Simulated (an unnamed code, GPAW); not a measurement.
# BN in line between two Au chains: transmission at several levels, part 3 of 3

How well does BN in line between two Au chains conduct at low bias, and how far do basis and functional move the answer?

GPAW 26.7.0 and the unnamed code; unnamed-code plane waves; Landauer transmission by layers, zero bias (the session's first sound run).

So far, transmission at the Fermi level (one spin): step 2 (plane waves, PBE) 0.216; step 3 (double-zeta polarised basis, PBE, GPAW) 0.226; step 4 (GPAW, szp: basis = "szp(dzp)", PBE, GPAW) 0.261; step 5 (minimal basis, PBE, GPAW) 0.266; step 6 (LDA in the dzp basis: xc = "LDA") 0.209.

## (9) Functional revPBE: xc = "revPBE"

The functional moves levels against the Fermi level.

This step: GPAW LCAO, PAW setups; Landauer transmission from Green's functions with principal layers (ASE), zero bias (GPAW 26.7.0).

File run.py:

```python
import json
import numpy as np
from ase import Atoms
from ase.transport.calculators import TransportCalculator
from gpaw import GPAW, FermiDirac
from gpaw.lcao.tools import get_lcao_hamiltonian
from scipy.linalg import eigh

# The junction with lead layers at both ends, along the third cell vector
device = Atoms(
    ['Au', 'Au', 'Au', 'Au', 'Au', 'B', 'N', 'Au', 'Au', 'Au', 'Au', 'Au'],
    positions=[
        [4.50000, 4.50000, 1.30000],
        [4.50000, 4.50000, 3.90000],
        [4.50000, 4.50000, 6.50000],
        [4.50000, 4.50000, 9.10000],
        [4.50000, 4.50000, 11.70000],
        [4.50000, 4.50000, 13.73000],
        [4.50000, 4.50000, 15.01000],
        [4.50000, 4.50000, 16.92500],
        [4.50000, 4.50000, 19.52500],
        [4.50000, 4.50000, 22.12500],
        [4.50000, 4.50000, 24.72500],
        [4.50000, 4.50000, 27.32500]],
    cell=[[9.0, 0.0, 0.0], [0.0, 9.0, 0.0], [0.0, 0.0, 28.625]],
    pbc=True)

# One principal layer of the lead: the first 3 atoms of the device
lead = Atoms(
    ['Au', 'Au', 'Au'],
    positions=[
        [4.50000, 4.50000, 1.30000],
        [4.50000, 4.50000, 3.90000],
        [4.50000, 4.50000, 6.50000]],
    cell=[[9.0, 0.0, 0.0], [0.0, 9.0, 0.0], [0.0, 0.0, 7.8]],
    pbc=True)

settings = dict(mode='lcao', basis='dzp', xc='revPBE', h=0.18,
                occupations=FermiDirac(0.1), maxiter=250,
                mixer=dict(beta=0.1, nmaxold=8, weight=100.0),
                convergence=dict(density=0.0001))
energies = np.arange(-2, 2 + 1e-9, 0.05)
eta = 0.0001
n1, n2 = 1, 1
# k and -k transmit alike, so half of the mesh across the current serves
mesh = [(i, j) for i in range(n1) for j in range(n2) if (i, j) <= (-i % n1, -j % n2)]
weights = np.array([1 if (i, j) == (-i % n1, -j % n2) else 2 for i, j in mesh]) / (n1 * n2)

# [... helper functions left out ...]
fermi_lead = ground_state(lead, (1, 1, 15), 'lead.txt')
fermi_device = ground_state(device, (1, 1, 3), 'device.txt')
# [... loop over the mesh left out, but for ...]
        # Shift the lead onto the potential of the device's first layer
        shift = ((H[:, 0, 0] - H0[:, 0, 0]) / S0[0, 0]).real.mean()
# [...]
kT = 8.617333e-5 * 500
bias = [0.1, 0.2, 0.5, 1.0, 1.5, 2.0]
# [... integrals and printing left out ...]
```

On the command line:

```console
OMP_NUM_THREADS=1 OPENBLAS_NUM_THREADS=2 python run.py
```

The program printed:

```text
basis functions: device 176, principal layer 45
Fermi level: lead -4.5345 eV, device -4.6710 eV; lead shifted by -0.0163 eV
largest coupling past the next layer 2.61e-07 eV, largest misfit of the first layer 0.114 eV
  E-E_F (eV)   T (one spin)  [channel counts left out]
    -2.000    4.7312e-01
    -1.950    4.6172e-01
    -1.900    4.5447e-01
    -1.850    4.5203e-01
    -1.800    4.5480e-01
    -1.750    4.6302e-01
    -1.700    4.7689e-01
    -1.650    4.9664e-01
    -1.600    5.2246e-01
    -1.550    5.5457e-01
    -1.500    5.9312e-01
    -1.450    6.3829e-01
    -1.400    6.9047e-01
    -1.350    7.5107e-01
    -1.300    8.2480e-01
    -1.250    9.2841e-01
[...]
1.650    6.6264e-02
     1.700    6.5845e-02
     1.750    6.5479e-02
     1.800    6.5164e-02
     1.850    6.4896e-02
     1.900    6.4673e-02
     1.950    6.4491e-02
     2.000    6.4348e-02
conductance at 500 K: 0.27429 G0 a cell; thermopower 73.1 uV/K
current from the zero-bias T(E) at 0.1 V: 2.1932 uA
current from the zero-bias T(E) at 0.2 V: 4.8231 uA
current from the zero-bias T(E) at 0.5 V: 17.901 uA
current from the zero-bias T(E) at 1.0 V: 39.577 uA
current from the zero-bias T(E) at 1.5 V: 55.732 uA
current from the zero-bias T(E) at 2.0 V: 75.465 uA
```

Numbers from this step:

* conductance: 0.2743 G₀
* largest coupling past the next principal layer: 2.61e-7 eV
* largest misfit of the first principal layer: 0.1138 eV
* shift that aligns the lead: -0.01630 eV
* transmission at the Fermi level (one spin): 0.2289

One spin. The transmission, zone mean by energy, zero at the Fermi level:

energy (eV), transmission, zone mean and a bar:
```
    -2.00       0.47 #########
    -1.85       0.45 #########
    -1.70       0.48 #########
    -1.60       0.52 ##########
    -1.45       0.64 #############
    -1.30       0.82 #################
    -1.20       1.14 ########################
    -1.15       0.99 #####################
    -1.10       1.18 #########################
    -1.05       1.16 ########################
    -0.90       0.98 ####################
    -0.75       0.77 ################
    -0.60       0.68 ##############
    -0.50       0.74 ###############
    -0.35       1.04 ######################
    -0.20       1.41 ##############################
    -0.05       0.25 ####
     0.00       0.23 ####
     0.05       0.21 ###
     0.20       0.16 ##
     0.35       0.13 #
     0.50       0.11 #
     0.60       0.10 #
     0.75       0.09 #
     0.90       0.08 
     1.05       0.08 
     1.15       0.07 
     1.30       0.07 
     1.45       0.07 
     1.60       0.07 
     1.70       0.07 
     1.85       0.06 
     2.00       0.06
```

Not self-consistent under bias; the bias window is split evenly. Table of current through one cell, from the zero-bias transmission by bias:

```
bias (V)  current through one cell, from the zero-bias transmission (μA)
   0.100                                                            2.19
   0.200                                                            4.82
   0.500                                                            17.9
   1.000                                                            39.6
   1.500                                                            55.7
   2.000                                                            75.5
```

Transmission of the three most open eigenchannels against energy, zero at the Fermi level:

| energy (eV) | channel 1 | channel 2 | channel 3 |
| --- | --- | --- | --- |
| -2.00 | 0.189 | 0.189 | 0.0944 |
| -1.90 | 0.177 | 0.177 | 0.1000 |
| -1.80 | 0.174 | 0.174 | 0.107 |
| -1.70 | 0.180 | 0.180 | 0.116 |
| -1.55 | 0.209 | 0.209 | 0.136 |
| -1.45 | 0.239 | 0.239 | 0.160 |
| -1.35 | 0.274 | 0.274 | 0.203 |
| -1.25 | 0.317 | 0.306 | 0.306 |
| -1.15 | 0.346 | 0.324 | 0.324 |
| -1.05 | 0.516 | 0.322 | 0.322 |
| -0.90 | 0.401 | 0.290 | 0.290 |
| -0.80 | 0.319 | 0.260 | 0.260 |
| -0.70 | 0.239 | 0.239 | 0.238 |
| -0.60 | 0.234 | 0.234 | 0.210 |
| -0.50 | 0.252 | 0.252 | 0.240 |
| -0.40 | 0.307 | 0.307 | 0.304 |
| -0.25 | 0.496 | 0.496 | 0.342 |
| -0.15 | 0.410 | 0.410 | 0.302 |
| -0.05 | 0.252 | 4.8e-9 | 4.8e-9 |
| 0.00 | 0.229 | 1.3e-10 | 1.3e-10 |
| 0.05 | 0.208 | 1.1e-11 | 1.1e-11 |
| 0.15 | 0.173 | 0 | 0 |
| 0.25 | 0.148 | 0 | 0 |
| 0.40 | 0.122 | 0 | 0 |
| 0.50 | 0.110 | 0 | 0 |
| 0.60 | 0.100 | 0 | 0 |
| 0.70 | 0.0932 | 0 | 0 |
| 0.80 | 0.0873 | 0 | 0 |
| 0.90 | 0.0828 | 0 | 0 |
| 1.05 | 0.0773 | 0 | 0 |
| 1.15 | 0.0744 | 0 | 0 |
| 1.25 | 0.0721 | 0 | 0 |
| 1.35 | 0.0701 | 0 | 0 |
| 1.45 | 0.0686 | 0 | 0 |
| 1.55 | 0.0673 | 0 | 0 |
| 1.70 | 0.0658 | 0 | 0 |
| 1.80 | 0.0652 | 0 | 0 |
| 1.90 | 0.0647 | 0 | 0 |
| 2.00 | 0.0643 | 0 | 0 |

The conductance, 0.274 G₀, lies 1.1 % below that of the dzp run.

## (10) Potential alignment off

Without the shift, lead and junction are matched by their Fermi levels alone.

Edit run.py of step 9 so:

```diff
@@ -37,3 +37,3 @@
 
-settings = dict(mode='lcao', basis='dzp', xc='revPBE', h=0.18,
+settings = dict(mode='lcao', basis='dzp', xc='PBE', h=0.18,
                 occupations=FermiDirac(0.1), maxiter=250,
@@ -52,4 +52,4 @@
 # [... loop over the mesh left out, but for ...]
-        # Shift the lead onto the potential of the device's first layer
-        shift = ((H[:, 0, 0] - H0[:, 0, 0]) / S0[0, 0]).real.mean()
+        # Lead and device are aligned by their Fermi levels alone
+        shift = 0.0
 # [...]
```

The program printed:

```text
basis functions: device 176, principal layer 45
Fermi level: lead -4.6464 eV, device -4.7761 eV; lead shifted by 0.0000 eV
largest coupling past the next layer 2.46e-07 eV, largest misfit of the first layer 0.099 eV
  E-E_F (eV)   T (one spin)  [channel counts left out]
    -2.000    4.8184e-01
    -1.950    4.6606e-01
    -1.900    4.5469e-01
    -1.850    4.4879e-01
    -1.800    4.4891e-01
    -1.750    4.5536e-01
    -1.700    4.6836e-01
    -1.650    4.8814e-01
    -1.600    5.1491e-01
    -1.550    5.4885e-01
    -1.500    5.9006e-01
    -1.450    6.3858e-01
    -1.400    6.9459e-01
    -1.350    7.5925e-01
    -1.300    8.3772e-01
    -1.250    9.5117e-01
[...]
1.650    6.4921e-02
     1.700    6.4583e-02
     1.750    6.4288e-02
     1.800    6.4033e-02
     1.850    6.3815e-02
     1.900    6.3630e-02
     1.950    6.3477e-02
     2.000    6.3352e-02
conductance at 500 K: 0.27976 G0 a cell; thermopower 76.77 uV/K
current from the zero-bias T(E) at 0.1 V: 2.2409 uA
current from the zero-bias T(E) at 0.2 V: 4.9488 uA
current from the zero-bias T(E) at 0.5 V: 18.241 uA
current from the zero-bias T(E) at 1.0 V: 40.157 uA
current from the zero-bias T(E) at 1.5 V: 56.574 uA
current from the zero-bias T(E) at 2.0 V: 76.285 uA
```

This step gave:

| Quantity | Value |
| --- | --- |
| conductance | 0.2798 G₀ |
| largest coupling past the next principal layer | 2.46e-7 eV |
| largest misfit of the first principal layer | 0.09905 eV |
| shift that aligns the lead | 0 eV |
| transmission at the Fermi level (one spin) | 0.2304 |

One spin. The transmission, zone mean by energy, zero at the Fermi level:

```csv
energy (eV),"transmission, zone mean"
-2.00,0.482
-1.85,0.449
-1.70,0.468
-1.60,0.515
-1.45,0.639
-1.30,0.838
-1.20,1.22
-1.15,0.948
-1.10,1.20
-1.05,1.16
-0.90,0.980
-0.75,0.775
-0.60,0.700
-0.50,0.773
-0.35,1.06
-0.20,1.37
-0.05,0.255
0.00,0.230
0.05,0.208
0.20,0.156
0.35,0.125
0.50,0.105
0.60,0.0959
0.75,0.0860
0.90,0.0792
1.05,0.0743
1.15,0.0718
1.30,0.0689
1.45,0.0668
1.60,0.0653
1.70,0.0646
1.85,0.0638
2.00,0.0634
```

Not self-consistent under bias; the bias window is split evenly. The current through one cell, from the zero-bias transmission by bias:

| bias (V) | current through one cell, from the zero-bias transmission (μA) |
| --- | --- |
| 0.100 | 2.24 |
| 0.200 | 4.95 |
| 0.500 | 18.2 |
| 1.000 | 40.2 |
| 1.500 | 56.6 |
| 2.000 | 76.3 |

Transmission of the three most open eigenchannels against energy, zero at the Fermi level:

```
energy (eV)  channel 1  channel 2  channel 3
      -2.00      0.195      0.195     0.0916
      -1.85      0.174      0.174      0.100
      -1.70      0.178      0.178      0.113
      -1.60      0.195      0.195      0.125
      -1.45      0.242      0.242      0.155
      -1.30      0.300      0.300      0.237
      -1.15      0.336      0.336      0.276
      -1.05      0.500      0.332      0.332
      -0.90      0.375      0.302      0.302
      -0.75      0.259      0.259      0.256
      -0.60      0.252      0.252      0.196
      -0.50      0.275      0.275      0.224
      -0.35      0.372      0.372      0.320
      -0.20      0.519      0.519      0.329
      -0.05      0.255     1.6e-8     1.6e-8
       0.00      0.230    2.7e-10    2.7e-10
       0.05      0.208    1.9e-11    1.9e-11
       0.20      0.156          0          0
       0.35      0.125          0          0
       0.50      0.105          0          0
       0.60     0.0959          0          0
       0.75     0.0860          0          0
       0.90     0.0792          0          0
       1.05     0.0743          0          0
       1.15     0.0718          0          0
       1.30     0.0689          0          0
       1.45     0.0668          0          0
       1.60     0.0653          0          0
       1.70     0.0646          0          0
       1.85     0.0638          0          0
       2.00     0.0634          0          0
```

The conductance, 0.280 G₀, lies 0.9 % above that of the dzp run.

## (11) Results

- conductance: 0.277 G₀
- transmission at the Fermi level, mean of the spins: 0.226

**Reading.** In the dzp basis the junction conducts 0.277 G₀ at 500 K, with T = 0.226 a spin at the Fermi level; no smaller basis tried comes within 10 % of that conductance. The conductance differs from T at the Fermi level because it averages T(E) over the thermal window, about 0.15 eV wide, in which T changes. Plane waves (PBE) give T = 0.216 there. At the Fermi level one eigenchannel carries the current (0.23). Measured against the first run (pw-pbe), the nearest curve is that of dzp (r.m.s. 0.11) and the farthest that of sz (0.38). The geometry was built from estimated bond lengths and not relaxed, so the numbers describe this model structure. Spin-orbit coupling is left out, which matters for the heavy atoms here. An evenly spaced straight chain is an idealisation: free chains tend to dimerise, zigzag or, where a band edge lies near the Fermi level, turn magnetic. The currents use the zero-bias T(E) throughout, which holds only while the bias is small against the distance to the nearest feature. Within about eight thermal energies of the Fermi level ln T(E) bends sharply from one computed energy to the next, or the lead's channel count changes, so the thermal averages, above all the thermopower, rest on an interpolation that may be rough.

[Logs are printed without paths, hosts, clocks, repeated set-up lines and the standing remarks that a program may print on its own settings, such as how far it seeks lower states.]

[Hosts, paths, dates, database ids (printed as entryN), source tags and the programs' standing remarks are cut or masked in the printed files.]
